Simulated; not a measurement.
## Lattice dynamics of NaCl (model cell, started as zinc blende)

Aim: the vibrations of NaCl (model cell, started as zinc blende), their spectra, and whether the structure is stable.

Program: an electronic-structure code. Level of theory: DFT PBE, scalar-relativistic, plane waves, PAW; PAW set soft_1. Results are calculated unless marked as measured.

The structure was built from a prototype and need not be the compound's stable phase.

## (1) Starting point

Symmetry: F-43m, No. 216, cubic system. The conventional cell has a = 6.143 Å, b = 6.143 Å, c = 6.143 Å, α = 90.00°, β = 90.00°, γ = 90.00°. Na has 4 Cl at 2.66 Å nearest. Nearest to Cl lie 4 Na at 2.66 Å. Farther neighbours and most contacts between anions are not listed.

## (2) Bringing the structure to rest

Harmonic phonons are second derivatives at a point where the forces vanish, and they are wanted at zero stress, so atoms and cell are relaxed first.

The input, input.yaml:

```yaml
crystal:
  lattice:
    - [0.0, 3.07173, 3.07173]
    - [3.07173, 0.0, 3.07173]
    - [3.07173, 3.07173, 0.0]
  atoms:
    - { symbol: Na, position: [0.0, 0.0, 0.0] }
    - { symbol: Cl, position: [0.25, 0.25, 0.25] }
kpoints:
  mp_grid: { grid: [6, 6, 6] }
hamiltonian:
  xc: pbe
  pseudopotentials: { kind: paw, paw: { folder: soft_1 } }
scf:
  occupations: { method: gaussian, width: 0.02 }
output:
  forces: true
  stress: true
  eigenvalues: true
relax:
  adjacent_minimum: "off"
  f_tol: 0.005
  max_steps: 80
  cell: { stress_tol: 0.05 }
```

On the command line:

```
$ dft run input.yaml --threads 4 --pin off --max-ram 10240MiB --backend cpu --events-out ev --progress --plain --runs-dir out
```

Numbers of over 12 decimals in the logs are rounded to 6 here.

Output:

```text
Engine: dft, x86_64-unknown-linux-gnu
Pseudopotentials: kind: paw
Pseudopotential: Na, paw, valence charge 9, recommended cutoff 420 eV (normal), soft_1/Na.paw
Pseudopotential: Cl, paw, valence charge 7, recommended cutoff 420 eV (normal), soft_1/Cl.paw
Functional definition: PBE
  parameter kappa = 0.804
  parameter beta = 0.066725
  exchange = pbe_x(kappa = kappa, mu = beta*pi^2/3)
  correlation = pbe_c(beta = beta)
Crystal: 2 atoms, lattice volume = 57.967 Å³
Basis set: ecut = 420 eV, 1139 PW (Γ), exchange–correlation on 60×60×60 points (8 copies of the dense FFT grid, shifted against one another)
Bands: 12, of which v1, the nominal top of the filled ones, is band 8 counted from 1 (7 counted from 0)
Symmetry: 24 space group operations
Space group: F-43m (ITA 216), of the structure as read, at distance tolerance 3.9e-5 Å
k-points: 16 of 216 (time reversal used)
Non-local potential: Na, projectors of the file, l = 0: 3, l = 1: 2, l = 2: 1
Non-local potential: Cl, projectors of the file, l = 0: 2, l = 1: 2, l = 2: 1
PAW form: soft (Blöchl's): semilocal exchange-correlation on the pseudo side does not see the compensation charge
PAW one-centre angular grid: Na, 110 points (default); XC on 64 Gauss nodes
PAW one-centre angular grid: Cl, 110 points (default); XC on 64 Gauss nodes
Initial density: superposition of atomic densities (chi_scale 0.1, normalization cell, long waves kept (reshape's long-wave potential 0.00 eV rms))
Initial wavefunctions: pseudopotential atomic-orbital guess
Functional: x = pbe(κ = 0.804, μ = 0.219515), c = pbe(β = 0.066725)
SCF iter   1: F=—  HF=-2570.391610 eV  |F-HF|=—  |Δ(HF+E_count)|=         —  Δρ=6.51e-2  dr2=1.96e0  ethr=3.10e-3  ⟨swp⟩=6.1  Hψ=1299  notcnv=0
preconditioner: auto → none  [insulator: Δε(μ)=4.022 eV  Ē_g=12.174 eV  σ=0.020 eV  W_gap=1.00  n_scr=14 (ndim 8)  ℏωp=13.8 eV  f_vac=0.006  D(μ)=0.00/eV (n_scr^D=0)  ε∞_Penn≈2.3]
SCF iter   2: F=—  HF=-2569.442245 eV  |F-HF|=—  |Δ(HF+E_count)|=   9.49e-1  Δρ=1.28e-2  dr2=1.39e-1  ethr=3.10e-3  ⟨swp⟩=3.0  Hψ=576  notcnv=0
SCF iter   3: F=—  HF=-2569.411324 eV  |F-HF|=—  |Δ(HF+E_count)|=   3.09e-2  Δρ=4.74e-3  dr2=1.38e-2  ethr=8.71e-4  ⟨swp⟩=3.0  Hψ=367  notcnv=0
SCF iter   4: F=—  HF=-2569.412100 eV  |F-HF|=—  |Δ(HF+E_count)|=   7.76e-4  Δρ=1.13e-3  dr2=1.35e-3  ethr=8.60e-5  ⟨swp⟩=3.0  Hψ=426  notcnv=0
SCF iter   5: F=—  HF=-2569.412355 eV  |F-HF|=—  |Δ(HF+E_count)|=   2.55e-4  Δρ=2.10e-4  dr2=2.29e-5  ethr=8.41e-6  ⟨swp⟩=2.0  Hψ=320  notcnv=0
SCF iter   6: F=—  HF=-2569.412215 eV  |F-HF|=—  |Δ(HF+E_count)|=   1.40e-4  Δρ=2.99e-5  dr2=4.41e-7  ethr=1.43e-7  ⟨swp⟩=2.0  Hψ=357  notcnv=0
SCF iter   7: F=-2569.412215 eV  HF=-2569.412215 eV  |F-HF|=2.73e-10  |Δ(HF+E_count)|=   1.25e-7  Δρ=3.06e-6  dr2=3.25e-9  ethr=6.25e-10  ⟨swp⟩=6.7  Hψ=1101  notcnv=0
SCF 1 converged in 7 iterations: F = -2569.412215 eV  dr2 = 3.25e-9
  greatest PAW one-centre occupation: 0.999 electrons in one spin orbital (limit 2), on the Na atom at site 0 (counted from 0), in its partial waves of l = 0
relax step   1: F+E_penalty+E_count = -2569.41221470 eV  Δ(F+E_penalty+E_count) = +0.000e0 eV  max|allowed force component| = 2.313e-17 eV/Å  Δτ_max = 0.0000 Å  P = +1.014 GPa  Ω = 57.967 Å³  (7 SCF iters, dr2 threshold 1.00e-7 eV, accepted)
Crystal: 2 atoms, lattice volume = 59.559 Å³
Basis set: ecut = 420 eV, 1211 PW (Γ), exchange–correlation on 60×60×60 points (8 copies of the dense FFT grid, shifted against one another)
Initial density: handed on by an earlier stage of this run
Initial wavefunctions: those handed on with the density
iter 1 solved again at ethr=5.67e-6 eV; its pass at ethr=3.10e-3 eV (dr2=9.08e-4 eV) is discarded
SCF iter   1: F=—  HF=-2569.420084 eV  |F-HF|=—  |Δ(HF+E_count)|=         —  Δρ=1.08e-3  dr2=9.14e-4  ethr=5.67e-6  ⟨swp⟩=2.0  Hψ=1558  notcnv=0
preconditioner: auto → none  [insulator: Δε(μ)=4.940 eV  Ē_g=20.230 eV  σ=0.020 eV  W_gap=1.00  n_scr=14 (ndim 8)  ℏωp=18.0 eV  f_vac=0.256  D(μ)=0.00/eV (n_scr^D=0)  ε∞_Penn≈1.8]
SCF iter   2: F=—  HF=-2569.419679 eV  |F-HF|=—  |Δ(HF+E_count)|=   4.06e-4  Δρ=4.11e-4  dr2=1.07e-4  ethr=5.67e-6  ⟨swp⟩=2.0  Hψ=368  notcnv=0
SCF iter   3: F=—  HF=-2569.419483 eV  |F-HF|=—  |Δ(HF+E_count)|=   1.96e-4  Δρ=1.39e-4  dr2=1.00e-5  ethr=6.70e-7  ⟨swp⟩=2.2  Hψ=263  notcnv=0
SCF iter   4: F=—  HF=-2569.419484 eV  |F-HF|=—  |Δ(HF+E_count)|=   1.35e-6  Δρ=2.51e-5  dr2=6.02e-7  ethr=6.27e-8  ⟨swp⟩=2.4  Hψ=240  notcnv=0
SCF iter   5: F=-2569.419484 eV  HF=-2569.419484 eV  |F-HF|=4.92e-8  |Δ(HF+E_count)|=   1.61e-7  Δρ=7.63e-6  dr2=2.68e-8  ethr=1.25e-9  ⟨swp⟩=6.9  Hψ=1009  notcnv=0
SCF 2 converged in 5 iterations: F = -2569.419484 eV  dr2 = 2.68e-8
relax step   2: F+E_penalty+E_count = -2569.41948446 eV  Δ(F+E_penalty+E_count) = -7.270e-3 eV  max|allowed force component| = 1.662e-17 eV/Å  Δτ_max = 0.0000 Å  P = +0.472 GPa  Ω = 59.559 Å³  energy of the carried Pulay correction = -5.010e-5 eV  (5 SCF iters, dr2 threshold 2.00e-7 eV, accepted)
Crystal: 2 atoms, lattice volume = 61.021 Å³
Basis set: ecut = 420 eV, 1243 PW (Γ), exchange–correlation on 60×60×60 points (8 copies of the dense FFT grid, shifted against one another)
iter 1 solved again at ethr=4.87e-6 eV; its pass at ethr=3.10e-3 eV (dr2=7.79e-4 eV) is discarded
SCF iter   1: F=—  HF=-2569.422253 eV  |F-HF|=—  |Δ(HF+E_count)|=         —  Δρ=9.59e-4  dr2=7.54e-4  ethr=4.87e-6  ⟨swp⟩=2.0  Hψ=1528  notcnv=0
preconditioner: auto → none  [insulator: Δε(μ)=4.881 eV  Ē_g=20.169 eV  σ=0.020 eV  W_gap=1.00  n_scr=14 (ndim 8)  ℏωp=17.8 eV  f_vac=0.262  D(μ)=0.00/eV (n_scr^D=0)  ε∞_Penn≈1.8]
SCF iter   2: F=—  HF=-2569.421924 eV  |F-HF|=—  |Δ(HF+E_count)|=   3.29e-4  Δρ=3.65e-4  dr2=8.75e-5  ethr=4.71e-6  ⟨swp⟩=2.0  Hψ=368  notcnv=0
SCF iter   3: F=—  HF=-2569.421734 eV  |F-HF|=—  |Δ(HF+E_count)|=   1.90e-4  Δρ=1.25e-4  dr2=8.33e-6  ethr=5.47e-7  ⟨swp⟩=2.2  Hψ=263  notcnv=0
SCF iter   4: F=—  HF=-2569.421735 eV  |F-HF|=—  |Δ(HF+E_count)|=   1.33e-6  Δρ=2.18e-5  dr2=4.82e-7  ethr=5.21e-8  ⟨swp⟩=2.5  Hψ=241  notcnv=0
SCF iter   5: F=-2569.421736 eV  HF=-2569.421735 eV  |F-HF|=4.07e-8  |Δ(HF+E_count)|=   1.18e-7  Δρ=6.80e-6  dr2=2.19e-8  ethr=1.25e-9  ⟨swp⟩=6.9  Hψ=1003  notcnv=0
SCF 3 converged in 5 iterations: F = -2569.421736 eV  dr2 = 2.19e-8
relax step   3: F+E_penalty+E_count = -2569.42173552 eV  Δ(F+E_penalty+E_count) = -2.251e-3 eV  max|allowed force component| = 2.819e-17 eV/Å  Δτ_max = 0.0000 Å  P = +0.040 GPa  Ω = 61.021 Å³  energy of the carried Pulay correction = -9.418e-5 eV  (5 SCF iters, dr2 threshold 2.00e-7 eV, accepted)
Initial wavefunctions: pseudopotential atomic-orbital guess (no wavefunctions were taken with the density)
iter 1 solved again at ethr=9.77e-7 eV; its pass at ethr=3.10e-3 eV (dr2=1.56e-4 eV) is discarded
SCF iter   1: F=—  HF=-2569.420622 eV  |F-HF|=—  |Δ(HF+E_count)|=         —  Δρ=1.49e-4  dr2=4.81e-7  ethr=9.77e-7  ⟨swp⟩=3.0  Hψ=1801  notcnv=0
eigensolver tolerance schedule: the retry pair's looser diagonalisation over-reported the residual by 323.80 of it (diagonalisation noise at 0.11 of the residual, at the tolerance the schedule requests for it); recorded, not acted on — ethr = c·dr2/N_el stays at c = 1.0e-1
preconditioner: auto → none  [insulator: Δε(μ)=4.856 eV  Ē_g=12.737 eV  σ=0.020 eV  W_gap=1.00  n_scr=14 (ndim 8)  ℏωp=13.4 eV  f_vac=0.259  D(μ)=0.00/eV (n_scr^D=0)  ε∞_Penn≈2.1]
SCF iter   2: F=—  HF=-2569.421437 eV  |F-HF|=—  |Δ(HF+E_count)|=   8.15e-4  Δρ=7.42e-5  dr2=1.67e-7  ethr=3.01e-9  ⟨swp⟩=2.5  Hψ=358  notcnv=0
SCF iter   3: F=—  HF=-2569.421734 eV  |F-HF|=—  |Δ(HF+E_count)|=   2.97e-4  Δρ=3.57e-5  dr2=2.16e-8  ethr=1.04e-9  ⟨swp⟩=2.0  Hψ=263  notcnv=0
SCF iter   4: F=—  HF=-2569.421818 eV  |F-HF|=—  |Δ(HF+E_count)|=   8.37e-5  Δρ=1.19e-5  dr2=2.85e-9  ethr=1.35e-10  ⟨swp⟩=2.1  Hψ=303  notcnv=0
SCF iter   5: F=—  HF=-2569.421828 eV  |F-HF|=—  |Δ(HF+E_count)|=   1.00e-5  Δρ=2.38e-6  dr2=6.08e-10  ethr=1.78e-11  ⟨swp⟩=2.0  Hψ=304  notcnv=0
SCF iter   6: F=—  HF=-2569.421828 eV  |F-HF|=—  |Δ(HF+E_count)|=   3.61e-7  Δρ=5.07e-7  dr2=1.70e-10  ethr=3.80e-12  ⟨swp⟩=2.1  Hψ=244  notcnv=0
SCF iter   7: F=-2569.421828 eV  HF=-2569.421828 eV  |F-HF|=2.41e-11  |Δ(HF+E_count)|=   3.55e-9  Δρ=4.38e-8  dr2=7.41e-13  ethr=1.00e-12  ⟨swp⟩=4.9  Hψ=934  notcnv=0
SCF 4 converged in 7 iterations: F = -2569.421828 eV  dr2 = 7.41e-13
relax step   4: F+E_penalty+E_count = -2569.42182826 eV  Δ(F+E_penalty+E_count) = -9.274e-5 eV  max|allowed force component| = 2.602e-17 eV/Å  Δτ_max = 0.0000 Å  P = +0.039 GPa  Ω = 61.021 Å³  stress off target by 3.93e-2 GPa  SCF on the basis re-selected at this cell (its energy is not comparable with the rows above)  (7 SCF iters)
basis re-selected at this cell: Δ(F+E_penalty+E_count) = -9.274e-5 eV, ΔP = -0.000 GPa vs the last step (what re-selecting the basis moved, of the pressure what is left beyond the Pulay correction that the steps carried, after the strain that the cell walked since its last selection, with what the two solves' SCF thresholds leave and, on support functions, any second-order correction that the steps lacked; it is no m [...]
SCF converged after 7 iterations
Free energy (F): -2569.421828 eV
Harris-Foulkes:  -2569.421828 eV  (|F-HF|=2.41e-11)
Internal energy: -2569.421828 eV  (E = F + TS)
E sigma→0 (E₀):  -2569.421828 eV
Fermi energy:    1.197468 eV
--- Per-component energies (eV) ---
  E_band       = -267.726018
  E_kinetic    = 266.733004
  E_local      = -1912.295267  (includes V_loc(G=0)·N_el)
  E_nonlocal   = 309.510280
  E_hartree    = 667.433624
  E_xc         = -145.255183
  E_vxc        = -165.010713  (∫ρ·V_xc dr)
  E_paw        = -952.476096  (= ΣΔE_a)
  E_vpaw       = -101.530676  (= ΣTr[D̂ρ^β])
  E_aug_tail   = 0.000084  (compensation charges beyond the density's cutoff)
  E_ewald      = -803.072274
  E_smearing   = -0.000000  (= −TS)
  E_closure    = 0.000000  (closes the sum)
  Σ components = -2569.421828   (vs F -2569.421828, Δ=0.00e0)
--- Forces (eV/Å), atoms counted from 1 ---
  atom   1  Na    -0.00000000    -0.00000000    -0.00000000
  atom   2  Cl     0.00000000     0.00000000     0.00000000
  max |Σ_I F_I| component: 2.89e-17 eV/Å
--- Stress (GPa, compression-positive) ---
        0.039300      -0.000000      -0.000000
       -0.000000       0.039300       0.000000
       -0.000000       0.000000       0.039300
  P = ⅓ Tr σ = 0.0393 GPa (0.393 kbar)
--- Band table (eV; the first three rows and the last of 16) ---
  k-point 0: bands = [... 4 lower, -13.3097, -1.2304, -1.2304, -1.2304, 3.6252, 9.8083, 9.8083, 9.8083]
  k-point 1: bands = [... 4 lower, -13.2782, -1.5312, -1.2532, -1.2532, 4.2140, 9.1892, 9.9211, 9.9211]
  k-point 2: bands = [... 4 lower, -13.2144, -2.0209, -1.2978, -1.2978, 5.4285, 8.1637, 9.5373, 9.5373]
  k-point 15: bands = [... 4 lower, -13.1411, -1.9995, -1.6837, -1.5474, 6.3091, 8.0490, 8.7858, 9.7290]
--- Relaxed structure (3 steps of the walk, 3 accepted, 1 SCFs on fresh bases) ---
  F+E_penalty+E_count = -2569.42182826 eV   max|allowed force component| = 2.602e-17 eV/Å   (the final SCF, on the basis selected at the relaxed cell)
  cell:  # Å, volume = 61.0214 Å³
    - [0, 3.124765, 3.124765]
    - [3.124765, 0, 3.124765]
    - [3.124765, 3.124765, 0]
  atoms:
    - { symbol: Na, position: [0, 0, 0] }
    - { symbol: Cl, position: [0.250000, 0.250000, 0.250000] }
```

It took 1.6 s on 4 threads of Intel Xeon Platinum 8488C (Sapphire Rapids), shared host; peak memory 0.45 GiB.

Relaxation path:

```csv
step,energy less that of the first step (eV),largest force component (eV/Å),pressure (GPa),volume (Å³)
1,0.0000,0.0000,1.01,57.97
2,-0.0073,0.0000,0.47,59.56
3,-0.0095,0.0000,0.04,61.02
4*,-0.0096,0.0000,0.04,61.02
```

Relaxation steps marked * repeat the geometry before them on a plane-wave basis chosen anew for their cell, so energy and pressure can jump there.

The run keeps the 24 symmetry operations that it works with, so distortions that break them were not tested.

```csv
"conventional cell, symmetrised",before,after,change
a (Å),6.143,6.250,+1.7 %
b (Å),6.143,6.250,+1.7 %
c (Å),6.143,6.250,+1.7 %
volume (Å³/atom),28.98,30.51,+5.3 %
```

The relaxed structure:

```xyz
2
Lattice="0.0000 3.1248 3.1248 3.1248 0.0000 3.1248 3.1248 3.1248 0.0000" Properties=species:S:1:pos:R:3 pbc="T T T"
Na    0.0000    0.0000    0.0000
Cl    1.5624    1.5624    1.5624
```

This step gave:

| Item | Value |
| --- | --- |
| pressure | 0.03930 GPa |
| gap on the k-mesh | 4.856 eV |
| volume per atom | 30.51 Å³ |
| direct gap on mesh | 4.856 eV |

In this step the volume went from 28.98 to 30.51 Å³/atom.

## (3) Tight relaxation

Phonons need a cell at rest on their own settings, so the relaxation is repeated with tight tolerances on forces and stress, using the mesh and the filling of the phonon run that follows.

input.yaml, the sections that differ from step 2:

```yaml
crystal:
  lattice:
    - [0.0, 3.1247646155, 3.1247646155]
    - [3.1247646155, 0.0, 3.1247646155]
    - [3.1247646155, 3.1247646155, 0.0]
  atoms:
    - { symbol: Na, position: [0.0, 0.0, 0.0] }
    - { symbol: Cl, position: [0.25, 0.25, 0.25] }
kpoints:
  mp_grid: { grid: [8, 8, 8] }
scf:
  occupations: { method: fixed }
relax:
  adjacent_minimum: "off"
  f_tol: 0.001
  max_steps: 60
  cell: { stress_tol: 0.01 }
# hamiltonian, output: as in step 2
```

Output:

```text
[...]
Crystal: 2 atoms, lattice volume = 61.021 Å³
Basis set: ecut = 420 eV, 1243 PW (Γ), exchange–correlation on 60×60×60 points (8 copies of the dense FFT grid, shifted against one another)
Bands: 12, of which v1, the nominal top of the filled ones, is band 8 counted from 1 (7 counted from 0)
Symmetry: 24 space group operations
[...]
k-points: 29 of 512 (time reversal used)
[...]
k-point 28: bands = [... 4 lower, -13.1514, -1.8845, -1.8254, -1.5678, 6.5494, 8.2309, 8.5535, 9.1930]
--- Relaxed structure (3 steps of the walk, 3 accepted, 1 SCFs on fresh bases) ---
[...]
cell:  # Å, volume = 61.1637 Å³
    - [0, 3.127193, 3.127193]
    - [3.127193, 0, 3.127193]
    - [3.127193, 3.127193, 0]
  atoms:
    - { symbol: Na, position: [0, 0, 0] }
    - { symbol: Cl, position: [0.25, 0.25, 0.25] }
[key lines of the parts left out:]
SCF converged after 9 iterations
Free energy (F): -2569.421845 eV
Fermi energy:    -1.241861 eV
P = ⅓ Tr σ = 0.0001 GPa (0.001 kbar)
```

Elapsed: 2.6 s, on 4 threads; peak memory 0.45 GiB; 9 s of CPU time.

Little changed from the start: no atom moved by 0.005 Å and no cell edge by 0.1 %.

Numbers from this step:

| Item | Value |
| --- | --- |
| pressure | 1.10e-4 GPa |
| gap on the k-mesh | 4.850 eV |
| volume per atom | 30.58 Å³ |
| direct gap on mesh | 4.850 eV |

The forces vanish by symmetry and the pressure is 0.000 GPa, within the tolerances set. The cell now holds 30.58 Å³/atom.

[end of part 1 of 3]

[Logs are printed without paths, hosts, clocks, repeated set-up lines and the standing remarks that a program may print on its own settings, such as how far it seeks lower states.]

[Hosts, paths, dates, database ids (printed as entryN), source tags and the programs' standing remarks are cut or masked in the printed files.]
